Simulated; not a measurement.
# SrLiH3 (model cell, started as cubic perovskite with Sr in the octahedra): phonon inputs changed

Aim: a phonon run on SrLiH3 (model cell, started as cubic perovskite with Sr in the octahedra) at the usual settings, then tests of other inputs against it.

Program: an electronic-structure code. Level of theory: DFT PBEsol, scalar-relativistic, plane waves, PAW; PAW set soft_1. Results are calculated unless marked as measured.

Most raw output is cut from this account.

The structure was built from a prototype and need not be the compound's stable phase.

### 1. Starting point

The structure is cubic, space group Pm-3m (No. 221). Conventional cell: a = 4.592 Å, b = 4.592 Å, c = 4.592 Å, α = 90.00°, β = 90.00°, γ = 90.00°. Nearest to Li lie 12 H at 3.25 Å. Nearest to Sr lie 6 H at 2.30 Å. H has 2 Sr at 2.30 Å nearest. Farther neighbours are not listed.

### 2. Linear response at the zone centre

The cell comes from relaxations at this level that are not shown. The zone centre comes first: it holds the modes that light can see, as far as symmetry allows. The response to a homogeneous field gives the Born charges and the dielectric tensor.

input.yaml

```yaml
crystal:
  lattice:
    - [4.5923518809, 0.0, 0.0]
    - [0.0, 4.5923518809, 0.0]
    - [0.0, 0.0, 4.5923518809]
  atoms:
    - { symbol: Li, position: [0.0, 0.0, 0.0] }
    - { symbol: Sr, position: [0.5, 0.5, 0.5] }
    - { symbol: H, position: [0.5, 0.5, 0.0] }
    - { symbol: H, position: [0.5, 0.0, 0.5] }
    - { symbol: H, position: [0.0, 0.5, 0.5] }
kpoints:
  mp_grid: { grid: [8, 8, 8] }
hamiltonian:
  xc: pbesol
  pseudopotentials: { kind: paw, paw: { folder: soft_1 }, xc_functional: pbe }
scf:
  occupations: { method: fixed }
output:
  eigenvalues: true
phonons:
  method: dfpt
  dielectric: true
  rigid_motions: translations
```

Command:

```console
$ dft run input.yaml --threads 8 --pin off --max-ram 16384MiB --backend cpu --events-out ev --progress --plain --runs-dir out
```

The job ended after 15 s (8 threads of Intel Xeon at 2.60GHz (Ice Lake), shared host; peak memory 1.1 GiB; 90 s of CPU time).

This step gave:

```yaml
gap_on_the_k_mesh: 1.663 eV
volume_per_atom: 19.37 Å³
sum_rule_residual_before_enforcement: 4.69e-4 eV/Å²
miss_of_the_charge_sum_rule: 0.002623 e
estimated_error_of_the_dielectric_tensor: 0.01057
estimated_error_of_the_born_charges: 0.01158 e
point_group: m-3m
highest_optical_mode_at_the_zone_centre_no_lo_to_term: 1287 cm⁻¹
lowest_optical_zone_centre_mode: -421.1 cm⁻¹
mean_high_frequency_dielectric_constant: 3.841
largest_born_charge_third_of_the_trace: 1.596 e
top_of_the_zone_centre_spectrum_with_the_field: 1341 cm⁻¹
```

Without the LO-TO term. Patterns of degenerate modes are one choice out of their space. Modes at Γ, with each element's share of the kinetic energy (negative means imaginary):

| mode | frequency (cm⁻¹) | symmetry | Li % | Sr % | H % |
| --- | --- | --- | --- | --- | --- |
| 1 | -421.1 | T2u | 0 | 0 | 100 |
| 2 | -421.1 | T2u | 0 | 0 | 100 |
| 3 | -421.1 | T2u | 0 | 0 | 100 |
| 4 | -419.0 | T1u | 32 | 0 | 67 |
| 5 | -419.0 | T1u | 32 | 0 | 67 |
| 6 | -419.0 | T1u | 32 | 0 | 67 |
| 7 | 0.0 | acoustic | 7 | 90 | 3 |
| 8 | 0.0 | acoustic | 7 | 90 | 3 |
| 9 | 0.0 | acoustic | 7 | 90 | 3 |
| 10 | 241.6 | T1u | 60 | 9 | 30 |
| 11 | 241.6 | T1u | 60 | 9 | 30 |
| 12 | 241.6 | T1u | 60 | 9 | 30 |
| 13 | 1287.2 | T1u | 0 | 1 | 99 |
| 14 | 1287.2 | T1u | 0 | 1 | 99 |
| 15 | 1287.2 | T1u | 0 | 1 | 99 |

Displacements in mode 3 (-421.1 cm⁻¹), the largest set to 1:
```
Li1  0.00  0.00  0.00
Sr2  0.00  0.00  0.00
H3   0.00  0.33  0.00
H4   0.00  0.00  1.00
H5   0.00 -0.33 -1.00
```

Displacements in mode 12 (241.6 cm⁻¹), the largest set to 1:
```
Li1 -0.40 -0.31  0.76
Sr2  0.04  0.03 -0.08
H3  -0.53 -0.40  0.00
H4  -0.53  0.00  1.00
H5   0.00 -0.40  1.00
```

Before it was imposed, the acoustic sum rule was missed by 4.7e-4 eV/Å² and the charge sum rule by 0.0026 e. Small misses are needed for a sound result but don't prove that mesh and cutoff are converged. The lowest optical mode is imaginary, 421.1i cm⁻¹, so the energy falls along it.

### 3. Phonons on a q mesh

Stability and thermal properties need the whole zone. Linear response on a 4×4×4 q mesh gives force constants as far as a supercell of that size would, and the tensors from the zone-centre run are typed in so that the long-range dipole term is interpolated apart.

input.yaml, the sections that differ from step 2:

```yaml
phonons:
  method: dfpt
  qmesh: [4, 4, 4]
  temperatures: { t_max: 1000, t_step: 50 }
  qpath:
    path:
      - [[0.0, 0.0, 0.0], [0.0, 0.5, 0.0], [0.5, 0.5, 0.0], [0.0, 0.0, 0.0], [0.5, 0.5, 0.5], [0.0, 0.5, 0.0]]
      - [[0.5, 0.5, 0.5], [0.5, 0.5, 0.0]]
    npoints: 10
  non_analytic_term:
    high_frequency_dielectric_tensor: [[3.8413, 0.0, 0.0], [0.0, 3.8413, 0.0], [0.0, 0.0, 3.8413]]
    born_effective_charges:
      - { species: Li, tensor: [[1.4247, 0.0, 0.0], [0.0, 1.4247, 0.0], [0.0, 0.0, 1.4247]] }
      - { species: Sr, tensor: [[1.5962, 0.0, 0.0], [0.0, 1.5962, 0.0], [0.0, 0.0, 1.5962]] }
      - { species: H, tensor: [[-1.0174, 0.0, 0.0], [0.0, -1.0174, 0.0], [0.0, 0.0, -0.986]] }
      - { species: H, tensor: [[-1.0174, 0.0, 0.0], [0.0, -0.986, 0.0], [0.0, 0.0, -1.0174]] }
      - { species: H, tensor: [[-0.986, 0.0, 0.0], [0.0, -1.0174, 0.0], [0.0, 0.0, -1.0174]] }
    source: "zone-centre run at this cell"
# crystal, kpoints, hamiltonian, scf, output: as in step 2
```

It took 2.1 min on 8 threads; peak memory 1.5 GiB.

This step gave:

- sum-rule residual before enforcement: 4.13e-5 eV/Å²
- lowest frequency on the path: -559.8 cm⁻¹
- highest frequency on the path or at a solved wavevector: 1389 cm⁻¹
- lowest mode on the q mesh (acoustic modes at Γ apart): -559.8 cm⁻¹

Frequencies (cm⁻¹) solved at each irreducible wavevector; negative means imaginary. Frequencies by wavevector, by row:

| q in reciprocal lattice units | star | mode 1 | mode 2 | mode 3 | mode 4 | mode 13 | mode 14 | mode 15 |
| --- | --- | --- | --- | --- | --- | --- | --- | --- |
| 0 0 0 | 1 | -421.1 | -421.1 | -421.1 | -419 | 1287 | 1287 | 1287 |
| 0 0 0.25 | 6 | -409.7 | -409.7 | -380.7 | -380.7 | 1287 | 1287 | 1351 |
| 0 0 -0.5 | 3 | -396.8 | -396.8 | -347 | -347 | 1286 | 1286 | 1363 |
| 0 0.25 0.25 | 12 | -478.1 | -380.4 | -370.6 | -357 | 1286 | 1296 | 1357 |
| 0 0.25 -0.5 | 12 | -495.2 | -370.5 | -340.8 | -323.3 | 1286 | 1299 | 1367 |
| 0 -0.5 -0.5 | 3 | -553.5 | -361.7 | -361.7 | -282.1 | 1286 | 1307 | 1376 |
| 0.25 0.25 0.25 | 8 | -491.8 | -465.5 | -465.5 | -280.3 | 1296 | 1296 | 1363 |
| 0.25 0.25 -0.5 | 12 | -508.7 | -478.7 | -471.8 | -294.2 | 1295 | 1300 | 1373 |
| 0.25 -0.5 -0.5 | 6 | -556.6 | -495.7 | -495.7 | -283.4 | 1297 | 1306 | 1381 |
| -0.5 -0.5 -0.5 | 1 | -559.8 | -559.8 | -559.8 | -280.4 | 1306 | 1306 | 1389 |

Symmetry leaves 10 wavevectors to solve. The lowest mode among them, the acoustic zeros apart, lies at q = (-0.5, -0.5, -0.5) and is imaginary, 559.8i cm⁻¹, so the energy falls along it.

### 4. Test: a typed displacement of 0.3 Å

The change under test: a typed displacement of 0.3 Å. A short step drowns in force noise and a long one picks up anharmonic terms. Against the base run the input also has finite displacements, to which this key belongs, in place of linear response, in the unit cell, no typed dielectric and Born tensors and a cap on SCF iterations.

input.yaml, the sections that differ from step 3:

```yaml
scf:
  occupations: { method: fixed }
  max_iter: 50
phonons:
  method: fd
  supercell: [1, 1, 1]
  amplitude: 0.3
# crystal, kpoints, hamiltonian, output: as in step 3
```

The job ended after 13 s (8 threads; peak memory 0.67 GiB).

Numbers from this step:

| Property | Result |
| --- | --- |
| sum-rule residual before enforcement | 5.40e-4 eV/Å² |
| lowest optical zone-centre mode | -421.7 cm⁻¹ |

Without the LO-TO term. Patterns of degenerate modes are one choice out of their space. Modes at Γ, with each element's share of the kinetic energy (negative means imaginary):

| mode | frequency (cm⁻¹) | symmetry | Li % | Sr % | H % |
| --- | --- | --- | --- | --- | --- |
| 1 | -421.7 | T2u | 0 | 0 | 100 |
| 2 | -421.7 | T2u | 0 | 0 | 100 |
| 3 | -421.7 | T2u | 0 | 0 | 100 |
| 4 | -419.4 | T1u | 32 | 0 | 68 |
| 5 | -419.4 | T1u | 32 | 0 | 68 |
| 6 | -419.4 | T1u | 32 | 0 | 68 |
| 7 | 0.0 | acoustic | 7 | 90 | 3 |
| 8 | 0.0 | acoustic | 7 | 90 | 3 |
| 9 | 0.0 | acoustic | 7 | 90 | 3 |
| 10 | 241.2 | T1u | 61 | 9 | 30 |
| 11 | 241.2 | T1u | 61 | 9 | 30 |
| 12 | 241.2 | T1u | 61 | 9 | 30 |
| 13 | 1287.2 | T1u | 0 | 1 | 99 |
| 14 | 1287.2 | T1u | 0 | 1 | 99 |
| 15 | 1287.2 | T1u | 0 | 1 | 99 |

With finite displacements and a typed displacement of 0.3 Å in place of linear response, the modes at Γ move by up to 0.6 cm⁻¹. The program judged the typed step too long and went on with 0.0375 Å, as its log says.

### 5. Test: listed wavevectors

The change under test: listed wavevectors. Wavevectors can be solved one by one, with no interpolation. Against the base run the input also has no typed dielectric and Born tensors.

input.yaml: that of step 4 with these lines changed.

```diff
@@ -18,3 +18,2 @@
   occupations: { method: fixed }
-  max_iter: 50
 output:
@@ -22,4 +21,3 @@
 phonons:
-  method: fd
-  supercell: [1, 1, 1]
-  amplitude: 0.3
+  method: dfpt
+  qpoints: [[0.5, 0, 0], [0.5, 0.5, 0], [0.25, 0, 0]]
```

Wall time 46 s (8 threads); peak memory 0.91 GiB; 5.2 min of CPU time.

This step gave:

```yaml
sum_rule_residual_before_enforcement: 4.13e-5 eV/Å²
lowest_optical_zone_centre_mode: -421.1 cm⁻¹
```

Frequencies (cm⁻¹) solved at each listed wavevector; negative means imaginary. Points related by symmetry give equal rows. Frequencies by wavevector, by row:

| q in reciprocal lattice units | mode 1 | mode 2 | mode 3 | mode 4 | mode 13 | mode 14 | mode 15 |
| --- | --- | --- | --- | --- | --- | --- | --- |
| 0.5 0 0 | -396.8 | -396.8 | -347 | -347 | 1286 | 1286 | 1363 |
| 0.5 0.5 0 | -553.5 | -361.7 | -361.7 | -282.1 | 1286 | 1307 | 1376 |
| 0.25 0 0 | -409.7 | -409.7 | -380.7 | -380.7 | 1287 | 1287 | 1351 |

Without the LO-TO term. Patterns of degenerate modes are one choice out of their space. The modes at Γ (shares of kinetic energy by element, %) (negative means imaginary):

(Unchanged from step 2.)

Solved one by one, the lowest modes are -396.8 cm⁻¹ at q = (0.5, 0, 0), -553.5 cm⁻¹ at q = (0.5, 0.5, 0) and -409.7 cm⁻¹ at q = (0.25, 0, 0).

### 6. Results

| Property | Result |
| --- | --- |
| highest optical mode at the zone centre (no LO-TO term), base | 1287 cm⁻¹ |
| lowest optical zone-centre mode, base | -421 cm⁻¹ |
| highest optical mode at the zone centre (no LO-TO term), a typed displacement of 0.3 Å | 1287 cm⁻¹ |
| lowest optical zone-centre mode, a typed displacement of 0.3 Å | -422 cm⁻¹ |
| highest optical mode at the zone centre (no LO-TO term), listed wavevectors | 1287 cm⁻¹ |
| lowest optical zone-centre mode, listed wavevectors | -421 cm⁻¹ |

In words: With finite displacements and a typed displacement of 0.3 Å in place of linear response, the modes at Γ move by up to 0.6 cm⁻¹. The program judged the typed step too long and went on with 0.0375 Å, as its log says. Solved one by one, the lowest modes are -396.8 cm⁻¹ at q = (0.5, 0, 0), -553.5 cm⁻¹ at q = (0.5, 0.5, 0) and -409.7 cm⁻¹ at q = (0.25, 0, 0). The base run itself has imaginary modes: it ran to its end, but the structure is not a minimum. The PAW files were made for PBE and serve the other functionals too. The starting cell was built on a prototype and not taken from a measurement, so the phase need not exist. These are harmonic frequencies at zero temperature: anharmonic shifts, linewidths and thermal expansion are left out.

[Logs are printed without paths, hosts, clocks, repeated set-up lines and the standing remarks that a program may print on its own settings, such as how far it seeks lower states.]

[Hosts, paths, dates, database ids (printed as entryN), source tags and the programs' standing remarks are cut or masked in the printed files.]
